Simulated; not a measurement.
# Photoemission of NH bridging a bond of graphene in every 18 sites, part 3 of 3

What would XPS and angle-resolved spectra of NH bridging a bond of graphene in every 18 sites look like?

DFT, PBE, plane-wave PAW, default files, scalar-relativistic.

So far. Step 2 (Bands, DOS and potential): The largest force component on a free atom is 0.011 eV/Å, so the atoms are at rest for these settings too. The starting moments died away, so the state found is non-magnetic.

In doubt: the core-hole state may not be the lowest, which bears on core levels.

### 3. Core holes

XPS shifts tell sites apart. Each chosen atom gets a core hole in a self-consistent pass of its own.

input.yaml reads:

```yaml
crystal:
  lattice:
    - [7.401, 0.0, 0.0]
    - [-3.7005, 6.4094540134, 0.0]
    - [0.0, 0.0, 16.3694551925]
  atoms:
    - { symbol: H, position: [0.3325389563, 0.9490243852, 0.5515305677], spin: 0.3 }
    - { symbol: N_h, position: [0.3325189151, 0.8210741235, 0.5271208387], spin: 0.3 }
    - { symbol: C_h, position: [0.8879759586, 0.438120351, 0.4237157303] }
    - { symbol: C, position: [0.1076690215, 0.8856305137, 0.4302319451], spin: 0.3 }
    - { symbol: C, position: [0.5561712266, 0.4397720158, 0.4251922131] }
    - { symbol: C, position: [0.557348426, 0.1104667635, 0.4302160268], spin: 0.3 }
    - { symbol: C, position: [0.4454059754, 0.5518042509, 0.42859246], spin: 0.3 }
    - { symbol: C_h, position: [0.1070341892, 0.5443606104, 0.4303264982], spin: 0.3 }
    - { symbol: C, position: [0.2196124913, 0.4389111382, 0.4285936669] }
    - { symbol: C, position: [0.2197405131, 0.1041290272, 0.4282669381] }
    - { symbol: C, position: [0.1088455645, 0.2161139373, 0.4251951531] }
    - { symbol: C, position: [0.2132043446, 0.7679952548, 0.4491298884], spin: 0.3 }
    - { symbol: C, position: [0.7765397553, 0.5498523867, 0.424396654] }
    - { symbol: C, position: [0.7769701199, 0.2171882538, 0.4237721479], spin: 0.3 }
    - { symbol: C, position: [0.8880569059, 0.7727304201, 0.4237781602] }
    - { symbol: C_h, position: [0.5579836071, 0.769834636, 0.4302987172], spin: 0.3 }
    - { symbol: C_h, position: [0.4518231389, 0.8872980966, 0.4491084031], spin: 0.3 }
    - { symbol: C, position: [0.4452727952, 0.2168943067, 0.4282684848], spin: 0.3 }
    - { symbol: C, position: [0.7770487462, 0.8826602249, 0.423701177], spin: 0.3 }
    - { symbol: C, position: [0.8884802866, 0.1058276127, 0.4243890843] }
magnetization:
  spin_polarized: true
kpoints:
  mp_grid: { grid: [6, 6, 1] }
scf:
  occupations: { method: fermi_dirac, width: 0.03 }
  n_extra_bands: 16
hamiltonian:
  xc: pbe
  pseudopotentials: { kind: paw }
output:
  forces: true
  write_potential: true
  volumetric_format: []
  core_levels: { shells: { C_h: "1s", N_h: "1s" }, counted_from: conduction_bottom }
efield:
  axis: 3
  dipole_correction: true
```

Started as:

```console
> dft run input.yaml --threads 8 --pin off --max-ram 12288MiB --backend cpu --events-out ev --progress --plain --runs-dir out
```

Numbers of over 12 decimals in the logs are rounded to 6 here.

The program printed:

```text
[...]
Crystal: 20 atoms, lattice volume = 776.508 Å³
Basis set: ecut = 420 eV, 15175 PW (Γ), exchange–correlation on 100×100×240 points (8 copies of the dense FFT grid, shifted against one another)
Bands: 55, of which v1, the nominal top of the filled ones, is band 39 counted from 1 (38 counted from 0)
Symmetry: 1 space group operations
k-points: 20 of 36 (time reversal used)
[...]
Starting moments: Σ|m| = 3.6 μB on 12 of 20 sites
[...]
SCF iter   1: F=—  HF=-4924.424278 eV  |F-HF|=—  |Δ(HF+E_count)|=         —  Δρ=3.49e-2 (↑2.82e-2 ↓3.49e-2)  dr2=2.66e1  dr2_m=4.77e-1  M=0.046 μB ∫|m|=0.456 μB  β_m=0.30  ethr=3.10e-3  p=0.000 e·Å  D=1.86e-9 V/Å  ΔV_dip=-0.00 eV  dr2_dipole=1.43e-3  V_vac-E_F(+/−)=8.24/8.24 eV  ⟨swp⟩=15.5  Hψ=15179  notcnv=0  defer=91
[...]
SCF iter  20: F=-4914.326051 eV  HF=-4914.326051 eV  |F-HF|=8.19e-12  |Δ(HF+E_count)|=  2.55e-11  Δρ=7.97e-8 (↑6.53e-8 ↓7.97e-8)  dr2=4.62e-11  dr2_m=3.11e-11  M=0.000 μB ∫|m|=0.000 μB  ethr=1.00e-12  p=-0.017 e·Å  D=-4.02e-3 V/Å  ΔV_dip=0.07 eV  dr2_dipole=2.20e-12  V_vac-E_F(+/−)=4.32/4.25 eV  ⟨swp⟩=5.4  Hψ=11755  notcnv=0
SCF 1 converged in 20 iterations: F = -4914.326051 eV  dr2 = 4.62e-11
[...]
── core hole 1/5: 1s of N_h 1 ──
── 1s of N_h 1: 397.934 eV over the cell without the hole, in 11 iterations ──
── core hole 2/5: 1s of C_h 2 ──
── 1s of C_h 2: 283.750 eV over the cell without the hole, in 13 iterations ──
── core hole 3/5: 1s of C_h 7 ──
── 1s of C_h 7: 283.390 eV over the cell without the hole, in 13 iterations ──
── core hole 4/5: 1s of C_h 15 ──
── 1s of C_h 15: 283.390 eV over the cell without the hole, in 13 iterations ──
── core hole 5/5: 1s of C_h 16 ──
── 1s of C_h 16: 285.125 eV over the cell without the hole, in 12 iterations ──
SCF converged after 20 iterations
Magnetization: 0.0000 μB (39.0000 up, 39.0000 down)
Absolute magnetization: 0.0000 μB (∫|ρ↑−ρ↓|, with the PAW one-centre terms)
[...]
Per-site moments (μB) at R_I (Å): [(1.4350760467380773e-7, 0.423943), (-2.6662614857993154e-7, 0.423943), (-2.0769365700620397e-7, 0.580972), (7.870378295328283e-8, 0.577905), (-8.768437899619674e-7, 0.582657), (-3.646235433888651e-7, 0.577914), (8.127067667351713e-7, 0.576668), (3.0771561954467427e-9, 0.576665), (1.1416620939047233e-8, 0.576665), (-4.330183808217081e-8, 0.577905), (-4.568123844351786e-7, 0.582649),  [...]
Free energy (F): -4914.326051 eV
[...]
Internal energy: -4914.324761 eV  (E = F + TS)
E sigma→0 (E₀):  -4914.325406 eV
Entropy (-TS):   -0.001290 eV (-0.065 meV/atom)
Fermi energy:    -1.821199 eV
Dipole field:    D = -0.004016 V/Å  (p = -0.017232 e·Å, saw-weighted, corrected)
Work function:   Φ+ = 4.3207 eV   Φ− = 4.2550 eV
[...]
--- Forces (eV/Å), atoms counted from 1 ---
  atom   1  H      -0.00264696     0.00504867     0.00133145
  atom   2  N_h     0.00921622    -0.01066535     0.00118084
  atom   3  C_h     0.00212248     0.00545103     0.00469634
  atom   4  C      -0.00387987    -0.00468834    -0.00069072
  atom   5  C       0.00402918     0.00247917     0.00678134
  atom   6  C       0.00612980     0.00215305     0.00056080
  atom   7  C      -0.00126574     0.00962954    -0.00160731
  atom   8  C_h     0.00494380    -0.00470996    -0.00546889
  atom   9  C      -0.00710615     0.00578887     0.00089721
  atom  10  C      -0.00380706    -0.00075915    -0.00233047
  atom  11  C      -0.00318717    -0.00249216     0.00535961
  atom  12  C      -0.00105210     0.00120579     0.00012046
  atom  13  C      -0.00061673     0.00556758    -0.00517540
  atom  14  C       0.00027283    -0.00710895    -0.00112790
  atom  15  C       0.00331099    -0.00520594    -0.00135587
  atom  16  C_h     0.00240131    -0.00667285    -0.00237052
  atom  17  C_h    -0.00348621     0.00114074     0.00369325
  atom  18  C       0.00384267     0.00257283    -0.00425267
  atom  19  C      -0.00552805    -0.00090732     0.00480620
  atom  20  C      -0.00369339     0.00217331    -0.00506297
  max |Σ_I F_I| component: 1.52e-5 eV/Å
--- Band table (eV; the first three rows and the last of 40) ---
  k-point 0 ↑: bands = [... 35 lower, -4.9226, -4.6350, -2.7432, -1.8781, -1.7643, -0.6371, 1.3609, 1.5434, ... 12 higher]
  k-point 1 ↑: bands = [... 35 lower, -4.9203, -4.5076, -3.0821, -2.3593, -1.3099, -0.3674, 1.3236, 1.5673, ... 12 higher]
  k-point 2 ↑: bands = [... 35 lower, -4.7591, -4.3704, -3.6814, -2.9658, -0.7918, 0.1198, 0.8042, 1.0589, ... 12 higher]
  k-point 19 ↓: bands = [... 35 lower, -4.4468, -4.2717, -4.0756, -3.3497, -0.4330, 0.1775, 0.6582, 0.6845, ... 12 higher]
--- Core levels from the conduction bottom, as differences alone (as output.core_levels.counted_from types it; a hole's nearest image at 7.4 Å) ---
  atom         alike  shell      binding/eV   shift/eV difference/eV images/eV   SCF
  N_h 1            1     1s               –     +0.000       397.934         –    11
  C_h 2            1     1s               –     +0.000       283.750         –    13
  C_h 7            1     1s               –     -0.360       283.390         –    13
  C_h 15           1     1s               –     -0.360       283.390         –    13
  C_h 16           1     1s               –     +1.375       285.125         –    12
  the dataset of N_h with a 1s hole: scattering error 0.002 eV (0.002 eV in the local channel); free atom: scalar-relativistic, large and small components
  the dataset of C_h with a 1s hole: scattering error 0.003 eV (0.001 eV in the local channel); free atom: scalar-relativistic, large and small components
  N_h 1 1s: seeded_moment_not_kept, stability_check_not_made
  C_h 2 1s: seeded_moment_not_kept, stability_check_not_made
  C_h 7 1s: stability_check_not_made
  C_h 15 1s: stability_check_not_made
  C_h 16 1s: seeded_moment_not_kept, stability_check_not_made
```

Elapsed: 8.9 min, on 8 threads of Arm Neoverse N1, shared host; peak memory 2.9 GiB.

Levels are total-energy differences with one electron taken from the core. The electron stays in the lowest empty state, so these are excitation energies, not binding energies. The hole's nearest image is 7.4 Å away.

| atom | region | shell | level (eV) | shift (eV) | potential at nucleus, shift (V) | j lines (eV) | doubts |
| --- | --- | --- | --- | --- | --- | --- | --- |
| N2 | 1.0 Å from H1 | 1s | 397.93 | - | +0.00 | - | seeded moment not kept, stability check not made |
| C3 | 4.1 Å from H1 | 1s | 283.75 | -1.37 | -1.23 | - | seeded moment not kept, stability check not made |
| C8 | 3.3 Å from H1 | 1s | 283.39 | -1.73 | -1.27 | - | stability check not made |
| C16 | 3.3 Å from H1 | 1s | 283.39 | -1.73 | -1.27 | - | stability check not made |
| C17 | 2.0 Å from H1 | 1s | 285.12 | +0.00 | +0.00 | - | seeded moment not kept, stability check not made |

Shifts count from the last listed atom of each element. With the electron kept in the cell, its attraction to the hole differs by site and enters these shifts. A higher potential at the nucleus binds core electrons more tightly, so that column is a rough initial-state shift.

The C 1s lines of the listed atoms alone (other atoms of the cell aren't counted), as Gaussians 0.3 eV wide, no depth weighting. The intensity by C 1s level; read off at these points:

| C 1s level (eV) | intensity (%) |
| --- | --- |
| 282.80 | 0.00219 |
| 282.90 | 0.0604 |
| 283.00 | 0.909 |
| 283.10 | 7.41 |
| 283.20 | 32.5 |
| 283.30 | 77.1 |
| 283.40 | 99.7 |
| 283.50 | 75.6 |
| 283.60 | 50.5 |
| 283.70 | 51.0 |
| 283.80 | 46.3 |
| 283.90 | 24.8 |
| 284.00 | 7.28 |
| 284.10 | 1.16 |
| 284.20 | 0.0999 |
| 284.30 | 0.00466 |
| 284.40 | 1.2e-4 |
| 284.50 | 3.1e-4 |
| 284.60 | 0.0105 |
| 284.70 | 0.194 |
| 284.80 | 1.93 |
| 284.90 | 10.5 |
| 285.00 | 30.7 |
| 285.10 | 48.6 |
| 285.12 | 49.5 |
| 285.20 | 41.6 |
| 285.30 | 19.3 |
| 285.40 | 4.83 |
| 285.50 | 0.658 |
| 285.60 | 0.0485 |
| 285.70 | 0.00194 |

The starting moments have collapsed: the run ends non-magnetic.

### 4. Other settings

This step: DFT, PBE, plane-wave PAW, default files, scalar-relativistic; changed: total_charge = -1, basis.ecutwfc = "58.8 Ry".

Other settings are tried.

input.yaml reads:

```yaml
crystal:
  lattice:
    - [7.401, 0.0, 0.0]
    - [-3.7005, 6.4094540134, 0.0]
    - [0.0, 0.0, 16.3694551925]
  atoms:
    - { symbol: H, position: [0.3325389563, 0.9490243852, 0.5515305677], spin: 0.3 }
    - { symbol: "N", position: [0.3325189151, 0.8210741235, 0.5271208387], spin: 0.3 }
    - { symbol: C, position: [0.8879759586, 0.438120351, 0.4237157303] }
    - { symbol: C, position: [0.1076690215, 0.8856305137, 0.4302319451], spin: 0.3 }
    - { symbol: C, position: [0.5561712266, 0.4397720158, 0.4251922131] }
    - { symbol: C, position: [0.557348426, 0.1104667635, 0.4302160268], spin: 0.3 }
    - { symbol: C, position: [0.4454059754, 0.5518042509, 0.42859246], spin: 0.3 }
    - { symbol: C, position: [0.1070341892, 0.5443606104, 0.4303264982], spin: 0.3 }
    - { symbol: C, position: [0.2196124913, 0.4389111382, 0.4285936669] }
    - { symbol: C, position: [0.2197405131, 0.1041290272, 0.4282669381] }
    - { symbol: C, position: [0.1088455645, 0.2161139373, 0.4251951531] }
    - { symbol: C, position: [0.2132043446, 0.7679952548, 0.4491298884], spin: 0.3 }
    - { symbol: C, position: [0.7765397553, 0.5498523867, 0.424396654] }
    - { symbol: C, position: [0.7769701199, 0.2171882538, 0.4237721479], spin: 0.3 }
    - { symbol: C, position: [0.8880569059, 0.7727304201, 0.4237781602] }
    - { symbol: C, position: [0.5579836071, 0.769834636, 0.4302987172], spin: 0.3 }
    - { symbol: C, position: [0.4518231389, 0.8872980966, 0.4491084031], spin: 0.3 }
    - { symbol: C, position: [0.4452727952, 0.2168943067, 0.4282684848], spin: 0.3 }
    - { symbol: C, position: [0.7770487462, 0.8826602249, 0.423701177], spin: 0.3 }
    - { symbol: C, position: [0.8884802866, 0.1058276127, 0.4243890843] }
magnetization:
  spin_polarized: true
kpoints:
  mp_grid: { grid: [6, 6, 1] }
scf:
  occupations: { method: fermi_dirac, width: 0.03 }
  n_extra_bands: 16
hamiltonian:
  xc: pbe
  pseudopotentials: { kind: paw }
output:
  forces: true
  write_potential: true
  volumetric_format: []
  dos:
    projected:
      site_lists:
        centre: [16, 0, 1, 15, 5, 11]
        next_shell: [6, 7, 13, 17, 18, 3, 9, 8, 19]
        far: [4, 14, 10, 12, 2]
    de: 0.05
    e_range: [-30, 12]
    method: { smearing: { sigma: 0.15, scheme: gaussian } }
efield:
  axis: 3
  dipole_correction: true
total_charge: -1
basis:
  ecutwfc: "58.8 Ry"
```

The program printed:

```text
Error: efield: with total_charge ≠ 0 without external_charges — the saw-weighted dipole of a charged cell depends on the ramp position (the isolated-slab reference a dipole correction restores does not exist for a charged slab), so the field energy is ill-defined under the jellium convention; neutralise the cell or drop the efield: block, which crystal.periodic lets a charged slab do
```

Wall time 0.03 s (8 threads); peak memory 0.032 GiB.

The program refused the input before any cycle.

The program's message: “Error: efield: with total_charge ≠ 0 without external_charges — the saw-weighted dipole of a charged cell depends on the ramp position (the isolated-slab reference a dipole correction restores does no …”

### 5. Results

```
work function                                                  : 4.32 eV (other face 4.25 eV)
C core shifts among the listed atoms, from the last listed one : -1.73 to +0.00 eV
```

The Fermi level of NH bridging a bond of graphene in every 18 sites lies 4.32 eV (other face 4.25 eV) below the vacuum. Core shifts: C -1.73 to +0.00 eV. Among the sites run, the most bound C 1s level is that of C17 (2.0 Å from H1), bonded to 3 C and 1 N; the least bound, 1.73 eV shallower, that of C8 (3.3 Å from H1), tied with C16, bonded to 3 C. These are excitation energies with the electron kept in the cell, so its attraction to the hole, which differs by site, enters the order. At 21.2 eV the valence spectrum has its highest listed peaks within 10.2 eV at 1.1 eV (C 2p), 2.7 eV (C 2p), 6.3 eV (C 2p), 9.3 eV (C 2p) and 10.1 eV (C 2p). At 1486.7 eV the valence spectrum has its highest listed peaks within 22.4 eV at 14.9 eV (C 2s), 16.7 eV (C 2s), 17.5 eV (C 2s), 18.8 eV (C 2s) and 21.0 eV (mixed, N 2s leading). The shell named is the one with most of the intensity, cross sections included, not always the one with most states there. The k-mesh shows a small opening between filled and empty bands, but along the path they come within 0.05 eV of each other or close in steeply between the sampled points, which is below what this mesh and smearing resolve, so no gap is quoted; energies count from the top of the filled bands on the mesh, a little under the Fermi level.

[Logs are printed without paths, hosts, clocks, repeated set-up lines and the standing remarks that a program may print on its own settings, such as how far it seeks lower states.]

[Hosts, paths, dates, database ids (printed as entryN), source tags and the programs' standing remarks are cut or masked in the printed files.]

[Maps of the electrostatic potential energy from the program leave out the sawtooth potential of an applied field or a dipole correction, so their vacuum need not be flat; work functions include it.]
